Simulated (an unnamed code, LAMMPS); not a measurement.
# Molecular dynamics of glassy 96B2O3-4CaO (mol %) (117 atoms), part 2 of 3

Aim: follow glassy 96B2O3-4CaO (mol %) (117 atoms) for a short time with forces from DFT, then look at structure and electrons in the last frame.

unnamed code; Kohn-Sham DFT, PBE, PAW (set soft_2), plane waves.

The cell: 46 B, 1 Ca and 70 O. The quench rate of 10 K/ps far exceeds what a furnace or splat quench reaches. The network of bonds at the start is that of the classical potential that made the cell. Sampling is at Γ alone, for a cell whose shortest periodic width is 11 Å.

So far. Step 3 (Single point at the start): The r.m.s. force component of 0.71 eV/Å sets the starting point.

### 4. Dynamics started at 400 K

Without a thermostat the total energy must stay constant, which tests forces and time step. The time step is 1.0 fs.

input.yaml

```yaml
crystal:
  lattice:
    - [11.11222, 0.0, 0.0]
    - [0.0, 11.11222, 0.0]
    - [0.0, 0.0, 11.11222]
  atoms:
    [... the 117 atom lines of step 3 ...]
kpoints:
  mp_grid: { grid: [1, 1, 1] }
hamiltonian:
  xc: pbe
scf:
  occupations: { method: gaussian, width: 0.025 }
output:
  forces: true
md:
  timestep: 1.0
  n_steps: 264
  ensemble: nve
  temperature: 400
  initial_velocities: maxwell_boltzmann
  seed: 742
```

Launch:

```sh
$ dft run input.yaml --threads 4 --pin off --max-ram 8192MiB --backend cpu --events-out ev --progress --plain --runs-dir out
```

Numbers of over 12 decimals in the logs are rounded to 6 here.

What it wrote:

```text
Warning: md: disabling space-group detection — thermal motion breaks the input geometry's symmetry, so no spatial operation reduces the k-mesh or symmetrises the density; time reversal is kept, so that k and −k are solved as one point where they differ and the mesh holds both, and exact exchange and, on two spinor components, a DFT+U term hold to it where the run has them: [...]
[...]
Crystal: 117 atoms, lattice volume = 1372.153 Å³
Basis set: ecut = 420 eV, 26865 PW (Γ), exchange–correlation on 150×150×150 points (8 copies of the dense FFT grid, shifted against one another)
Bands: 401, of which v1, the nominal top of the filled ones, is band 284 counted from 1 (283 counted from 0)
Symmetry: 1 space group operations
k-points: 1
[...]
SCF iter   1: F=—  HF=-48797.710199 eV  |F-HF|=—  |Δ(HF+E_count)|=         —  Δρ=4.26e-3  dr2=2.34e-1  ethr=1.77e-3  ⟨swp⟩=7.0  Hψ=1915  notcnv=0  defer=71
[...]
SCF iter   9: F=-48797.702243 eV  HF=-48797.702244 eV  |F-HF|=8.59e-8  |Δ(HF+E_count)|=   8.54e-8  Δρ=2.79e-6  dr2=9.64e-8  ethr=1.76e-11  ⟨swp⟩=5.0  Hψ=1145  notcnv=0
SCF 1 converged in 9 iterations: F = -48797.702243 eV  dr2 = 9.64e-8
[...]
md step     0: t =     0.00 fs  T =   400.0 K  F+E_penalty+E_count = -48797.70224343 eV  E_kin = 5.997664 eV  conserved = -48791.70457948 eV  (9 SCF iters)
[... from here on, the SCF cycles and remarks between the steps are left out ...]
md step     1: t =     1.00 fs  T =   408.5 K  F+E_penalty+E_count = -48797.83064475 eV  E_kin = 6.125359 eV  conserved = -48791.70528534 eV  (9 SCF iters)
md step     2: t =     2.00 fs  T =   409.7 K  F+E_penalty+E_count = -48797.84850265 eV  E_kin = 6.143701 eV  conserved = -48791.70480139 eV  (9 SCF iters)
md step     3: t =     3.00 fs  T =   404.2 K  F+E_penalty+E_count = -48797.76376638 eV  E_kin = 6.060592 eV  conserved = -48791.70317450 eV  (8 SCF iters)
md step     4: t =     4.00 fs  T =   393.6 K  F+E_penalty+E_count = -48797.60278527 eV  E_kin = 5.902166 eV  conserved = -48791.70061930 eV  (8 SCF iters)
md step     5: t =     5.00 fs  T =   380.7 K  F+E_penalty+E_count = -48797.40659821 eV  E_kin = 5.709025 eV  conserved = -48791.69757292 eV  (5 SCF iters)
md step     6: t =     6.00 fs  T =   368.8 K  F+E_penalty+E_count = -48797.22379237 eV  E_kin = 5.529108 eV  conserved = -48791.69468429 eV  (4 SCF iters)
md step     7: t =     7.00 fs  T =   360.6 K  F+E_penalty+E_count = -48797.10013472 eV  E_kin = 5.407433 eV  conserved = -48791.69270138 eV  (4 SCF iters)
md step     8: t =     8.00 fs  T =   358.4 K  F+E_penalty+E_count = -48797.06686264 eV  E_kin = 5.374626 eV  conserved = -48791.69223691 eV  (3 SCF iters)
md step     9: t =     9.00 fs  T =   362.7 K  F+E_penalty+E_count = -48797.13137178 eV  E_kin = 5.437903 eV  conserved = -48791.69346917 eV  (3 SCF iters)
md step    10: t =    10.00 fs  T =   372.1 K  F+E_penalty+E_count = -48797.27458628 eV  E_kin = 5.578594 eV  conserved = -48791.69599261 eV  (8 SCF iters)
md step    11: t =    11.00 fs  T =   384.0 K  F+E_penalty+E_count = -48797.45711994 eV  E_kin = 5.758143 eV  conserved = -48791.69897666 eV  (4 SCF iters)
md step    12: t =    12.00 fs  T =   395.5 K  F+E_penalty+E_count = -48797.63202631 eV  E_kin = 5.930499 eV  conserved = -48791.70152743 eV  (4 SCF iters)
md step    13: t =    13.00 fs  T =   403.9 K  F+E_penalty+E_count = -48797.75869232 eV  E_kin = 6.055677 eV  conserved = -48791.70301580 eV  (4 SCF iters)
md step    14: t =    14.00 fs  T =   407.5 K  F+E_penalty+E_count = -48797.81282626 eV  E_kin = 6.109617 eV  conserved = -48791.70320897 eV  (4 SCF iters)
md step    15: t =    15.00 fs  T =   406.0 K  F+E_penalty+E_count = -48797.79047590 eV  E_kin = 6.088263 eV  conserved = -48791.70221301 eV  (4 SCF iters)
md step    16: t =    16.00 fs  T =   400.6 K  F+E_penalty+E_count = -48797.70680322 eV  E_kin = 6.006475 eV  conserved = -48791.70032859 eV  (4 SCF iters)
md step    17: t =    17.00 fs  T =   393.1 K  F+E_penalty+E_count = -48797.59151197 eV  E_kin = 5.893571 eV  conserved = -48791.69794138 eV  (4 SCF iters)
md step    18: t =    18.00 fs  T =   386.0 K  F+E_penalty+E_count = -48797.48269970 eV  E_kin = 5.787241 eV  conserved = -48791.69545899 eV  (4 SCF iters)
md step    19: t =    19.00 fs  T =   382.0 K  F+E_penalty+E_count = -48797.42030448 eV  E_kin = 5.727037 eV  conserved = -48791.69326741 eV  (4 SCF iters)
md step    20: t =    20.00 fs  T =   383.4 K  F+E_penalty+E_count = -48797.43975880 eV  E_kin = 5.748042 eV  conserved = -48791.69171632 eV  (8 SCF iters)
md step    21: t =    21.00 fs  T =   391.8 K  F+E_penalty+E_count = -48797.56619592 eV  E_kin = 5.875089 eV  conserved = -48791.69110736 eV  (4 SCF iters)
md step    22: t =    22.00 fs  T =   408.0 K  F+E_penalty+E_count = -48797.80963088 eV  E_kin = 6.117988 eV  conserved = -48791.69164313 eV  (4 SCF iters)
md step    23: t =    23.00 fs  T =   431.4 K  F+E_penalty+E_count = -48798.16184274 eV  E_kin = 6.468488 eV  conserved = -48791.69335496 eV  (4 SCF iters)
[...]
md step   257: t =   257.00 fs  T =   612.9 K  F+E_penalty+E_count = -48800.89161637 eV  E_kin = 9.189946 eV  conserved = -48791.70167081 eV  (4 SCF iters)
md step   258: t =   258.00 fs  T =   611.0 K  F+E_penalty+E_count = -48800.86331889 eV  E_kin = 9.161147 eV  conserved = -48791.70217238 eV  (4 SCF iters)
md step   259: t =   259.00 fs  T =   607.2 K  F+E_penalty+E_count = -48800.80621550 eV  E_kin = 9.103759 eV  conserved = -48791.70245665 eV  (4 SCF iters)
md step   260: t =   260.00 fs  T =   601.1 K  F+E_penalty+E_count = -48800.71591174 eV  E_kin = 9.013598 eV  conserved = -48791.70231410 eV  (8 SCF iters)
md step   261: t =   261.00 fs  T =   593.1 K  F+E_penalty+E_count = -48800.59457796 eV  E_kin = 8.892887 eV  conserved = -48791.70169060 eV  (4 SCF iters)
md step   262: t =   262.00 fs  T =   583.6 K  F+E_penalty+E_count = -48800.45184244 eV  E_kin = 8.751129 eV  conserved = -48791.70071371 eV  (4 SCF iters)
md step   263: t =   263.00 fs  T =   573.8 K  F+E_penalty+E_count = -48800.30306209 eV  E_kin = 8.603463 eV  conserved = -48791.69959869 eV  (4 SCF iters)
md step   264: t =   264.00 fs  T =   564.7 K  F+E_penalty+E_count = -48800.16602405 eV  E_kin = 8.467471 eV  conserved = -48791.69855322 eV  (8 SCF iters)
SCF converged after 8 iterations
Free energy (F): -48800.166024 eV
[...]
Internal energy: -48800.166024 eV  (E = F + TS)
E sigma→0 (E₀):  -48800.166024 eV
Fermi energy:    3.934144 eV
[...]
--- Forces (eV/Å), atoms counted from 1 ---
  atom   1  B     -0.20503850    -0.62171892     1.86387734
  atom   2  B      0.86029836    -0.40598952    -0.46197916
  atom   3  B     -1.25631901     1.84346919     0.16606884
  atom   4  B      0.61544304    -0.57393633    -0.66232185
  atom   5  B     -1.56643818     1.27782066    -1.38774941
  atom   6  B     -0.64182328    -0.81391519     0.55393486
  atom   7  B      0.68560487    -0.50297448    -0.86110806
  atom   8  B      0.58663637    -1.26212424     0.21906254
  atom   9  B     -1.84813300    -0.33445486    -0.48121124
  atom  10  B      0.12383553     1.05388406    -0.05200748
  atom  11  B     -0.29551188     0.25732718     0.10817395
  atom  12  B     -0.13227177    -1.07570061    -1.34971238
  atom  13  B      0.43692157     1.08428372     2.49719754
  atom  14  B     -0.40925561     0.65916440     0.04004894
[...]
atom 116  O     -0.46130176     3.09080543     0.31199954
  atom 117  O     -0.36946499    -0.23990106    -0.42273756
  max |Σ_I F_I| component: 1.15e-4 eV/Å
--- MD trajectory: 264 steps, t = 0.0 → 264.0 fs ---
  final state: T = 564.7 K   F+E_penalty+E_count = -48800.16602405 eV   E_kin = 8.467471 eV
  conserved energy: peak-to-peak 1.520e-2 eV (1.299e-4 eV/atom) over 264.0 fs
```

It took 30 min on 4 threads of Intel Xeon Platinum 8259CL at 2.50GHz (Skylake/Cascade Lake), shared host; peak memory 2.2 GiB; 1.9 h of CPU time.

The program notes that it switched symmetry off.

Rows from the run:

| time (fs) | T (K) | potential (meV/atom) | conserved (meV/atom) |
| --- | --- | --- | --- |
| 0.0 | 400 | 0.0 | 0.00 |
| 18.0 | 386 | 1.9 | 0.08 |
| 35.0 | 573 | -22.1 | 0.07 |
| 53.0 | 631 | -29.6 | 0.01 |
| 70.0 | 577 | -22.7 | 0.05 |
| 88.0 | 648 | -31.8 | 0.03 |
| 106.0 | 615 | -27.5 | 0.04 |
| 123.0 | 589 | -24.2 | 0.04 |
| 141.0 | 589 | -24.1 | 0.05 |
| 158.0 | 631 | -29.6 | 0.03 |
| 176.0 | 589 | -24.1 | 0.05 |
| 194.0 | 486 | -10.9 | 0.03 |
| 211.0 | 493 | -11.8 | 0.05 |
| 229.0 | 608 | -26.7 | 0.02 |
| 246.0 | 572 | -21.9 | 0.05 |
| 264.0 | 565 | -21.1 | 0.05 |

Mean square displacement from the first frame to the last: B 0.74 Å², Ca 0.30 Å², O 1.0 Å².

Table of mean square displacement by time lag:

| time lag (fs) | B (Å²) | Ca (Å²) | O (Å²) |
| --- | --- | --- | --- |
| 1.0 | 1.1e-4 | 3.5e-5 | 9.8e-5 |
| 6.0 | 0.00363 | 0.00126 | 0.00345 |
| 11.0 | 0.0105 | 0.00416 | 0.0110 |
| 17.0 | 0.0198 | 0.00966 | 0.0241 |
| 22.0 | 0.0271 | 0.0157 | 0.0376 |
| 28.0 | 0.0358 | 0.0244 | 0.0563 |
| 33.0 | 0.0433 | 0.0327 | 0.0737 |
| 39.0 | 0.0520 | 0.0433 | 0.0962 |
| 44.0 | 0.0596 | 0.0526 | 0.116 |
| 50.0 | 0.0707 | 0.064 | 0.141 |
| 55.0 | 0.0828 | 0.0735 | 0.164 |
| 61.0 | 0.0997 | 0.0847 | 0.192 |
| 66.0 | 0.114 | 0.0936 | 0.216 |
| 71.0 | 0.128 | 0.102 | 0.241 |
| 77.0 | 0.145 | 0.112 | 0.272 |
| 82.0 | 0.159 | 0.119 | 0.298 |
| 88.0 | 0.177 | 0.128 | 0.329 |
| 93.0 | 0.192 | 0.135 | 0.355 |
| 99.0 | 0.210 | 0.144 | 0.386 |
| 104.0 | 0.227 | 0.153 | 0.412 |
| 110.0 | 0.248 | 0.164 | 0.444 |
| 115.0 | 0.267 | 0.174 | 0.471 |
| 121.0 | 0.288 | 0.188 | 0.503 |
| 126.0 | 0.306 | 0.201 | 0.530 |
| 132.0 | 0.327 | 0.217 | 0.563 |

Over the second half of 264 fs the temperature averages 570 K with swings of 46 K r.m.s. The conserved energy stays within 0.13 meV/atom, peak to peak. From first frame to last O has the largest mean square displacement, 1.0 Å² at the end; the farthest move is 2.05 Å. The mean temperature of 570 K lies well off the 400 K of the input: without a thermostat, the energy that the start releases heats the cell. The count of bonds goes from 148 in the first frame to 146 in the last, by one set of cutoffs: 4 pairs passed out of them and 2 came within. The run spans 0.26 ps, too short for its means to be equilibrium values.

### 5. Local order late in the run

The g(r) is a mean over the second half; what follows it is taken at the last frame.

Bonds before and after, by the cutoffs listed below:

| pair | bonds before | bonds after | mean before (Å) | mean after (Å) | spread before (Å) | spread after (Å) |
| --- | --- | --- | --- | --- | --- | --- |
| O-B | 139 | 140 | 1.400 | 1.387 | 0.013 | 0.044 |
| O-Ca | 9 | 6 | 2.574 | 2.537 | 0.101 | 0.105 |

Density 2.01 g/cm³, 11.73 Å³ an atom.

Mean of 14 frames. g(r), total and by pair (bins of 0.2 Å):

| r (Å) | total | O-O | O-B | O-Ca | B-B | B-Ca | Ca-Ca |
| --- | --- | --- | --- | --- | --- | --- | --- |
| 1.20 | 0.04 | 0.00 | 0.07 | 0.00 | 0.00 | 0.00 | 0.00 |
| 1.40 | 5.68 | 0.00 | 12.07 | 0.00 | 0.00 | 0.00 | 0.00 |
| 1.60 | 0.11 | 0.00 | 0.23 | 0.00 | 0.00 | 0.00 | 0.00 |
| 1.80 | 0.01 | 0.00 | 0.01 | 0.00 | 0.00 | 0.00 | 0.00 |
| 2.00 | 0.00 | 0.00 | 0.00 | 0.13 | 0.00 | 0.00 | 0.00 |
| 2.20 | 0.31 | 0.78 | 0.00 | 1.70 | 0.07 | 0.00 | 0.00 |
| 2.40 | 1.99 | 4.59 | 0.07 | 3.17 | 1.80 | 0.00 | 0.00 |
| 2.60 | 0.82 | 0.58 | 0.24 | 1.77 | 3.08 | 0.61 | 0.00 |
| 2.80 | 0.59 | 0.54 | 0.57 | 1.06 | 0.68 | 2.27 | 0.00 |
| 3.00 | 0.89 | 0.89 | 1.03 | 1.60 | 0.30 | 3.16 | 0.00 |
| 3.20 | 1.02 | 0.88 | 1.28 | 0.48 | 0.54 | 2.83 | 0.00 |
| 3.40 | 1.04 | 0.73 | 1.29 | 0.88 | 0.95 | 1.90 | 0.00 |
| 3.60 | 1.32 | 0.71 | 1.93 | 0.43 | 0.96 | 0.46 | 0.00 |
| 3.80 | 1.04 | 0.80 | 1.24 | 0.82 | 1.06 | 0.00 | 0.00 |
| 4.00 | 0.90 | 0.94 | 0.82 | 1.34 | 1.01 | 0.94 | 0.00 |
| 4.20 | 0.99 | 1.12 | 0.90 | 1.84 | 0.93 | 0.29 | 0.00 |
| 4.40 | 1.08 | 1.33 | 0.84 | 1.42 | 1.17 | 0.74 | 0.00 |
| 4.60 | 1.03 | 1.31 | 0.77 | 0.91 | 1.19 | 0.16 | 0.00 |
| 4.80 | 1.02 | 1.13 | 0.83 | 0.29 | 1.39 | 2.00 | 0.00 |
| 5.00 | 0.93 | 0.85 | 0.95 | 0.82 | 1.08 | 1.47 | 0.00 |
| 5.20 | 0.92 | 0.87 | 1.02 | 0.56 | 0.79 | 0.97 | 0.00 |
| 5.40 | 0.94 | 0.87 | 1.04 | 1.07 | 0.78 | 1.04 | 0.00 |

Bonds by pair of elements; cutoffs follow the first minimum of g(r), held within bounds set by covalent radii, and pairs that aren't listed don't count as bonded:

| pair A-B | cutoff (Å) | bonds | mean length (Å) | spread (Å) | shortest (Å) | B about A | A about B |
| --- | --- | --- | --- | --- | --- | --- | --- |
| O-B | 1.83 | 140 | 1.39 | 0.044 | 1.3 | 2 | 3.04 |
| O-Ca | 2.83 | 6 | 2.54 | 0.105 | 2.40 | 0.086 | 6 |

How many atoms have how many bonded neighbours:

| element | mean | 2 | 3 | 4 | 6 |
| --- | --- | --- | --- | --- | --- |
| B | 3.04 | 0 | 44 | 2 | 0 |
| Ca | 6 | 0 | 0 | 0 | 1 |
| O | 2.09 | 64 | 6 | 0 | 0 |

Bond angles (no mean is given where the spread exceeds 20°):

| angle | count | mean (°) | spread (°) |
| --- | --- | --- | --- |
| O-B-O | 144 | 119 | 6.2 |
| B-O-B | 70 | 138 | 14 |
| O-Ca-O | 15 | - | - |
| B-O-Ca | 12 | - | - |

Oxygen atoms by the number of network formers (Si, P, Ge, B, Al, As, Ga) bound to them:

| network formers bound to O | O atoms | per cent |
| --- | --- | --- |
| 0 | 0 | 0 |
| 1 | 0 | 0 |
| 2 | 70 | 100 |

Network units: each former by its oxygen neighbours and how many of them bridge to another former:

| former | O neighbours | bridging O | atoms |
| --- | --- | --- | --- |
| B | 3 | 3 | 44 |
| B | 4 | 4 | 2 |

Bond length by coordination (bonds to H left out):

| element | coordination | atoms | mean bond length (Å) |
| --- | --- | --- | --- |
| B | 3 | 44 | 1.38 |
| B | 4 | 2 | 1.49 |
| O | 2 | 64 | 1.38 |
| O | 3 | 6 | 1.80 |

Rings of the network by King's shortest-path rule, up to 12 atoms, one path for each pair of neighbours; H, halogens, alkali and alkaline-earth atoms are left out, and the last column divides by all other atoms, bonded or not:

| ring size (atoms) | rings | per network atom |
| --- | --- | --- |
| 10 | 1 | 0.009 |
| 12 | 1 | 0.009 |

For some of the pairs, g(r) has its first main peak near 2.4 Å (O-O), 1.4 Å (O-B), 2.5 Å (O-Ca) and 2.6 Å (B-B). Counting bonds as in the table, 96 % of B atoms have 3, all Ca atoms have 6 and 91 % of O atoms have 2 bonded neighbours. The O-B-O angle averages 119° with a spread of 6°. 100 % of the oxygens bridge two formers (B) and 0 % are non-bridging. The commonest B unit has 3 oxygens, 3 of them shared with other formers (44 of 46 atoms). Rings of 10 and 12 atoms are the most common (50 % each of those counted); sizes run from 10 to 12, where the search stops.

(Continued in part 3 of 3.)

[Logs are printed without paths, hosts, clocks, repeated set-up lines and the standing remarks that a program may print on its own settings, such as how far it seeks lower states.]

[Hosts, paths, dates, database ids (printed as entryN), source tags and the programs' standing remarks are cut or masked in the printed files.]
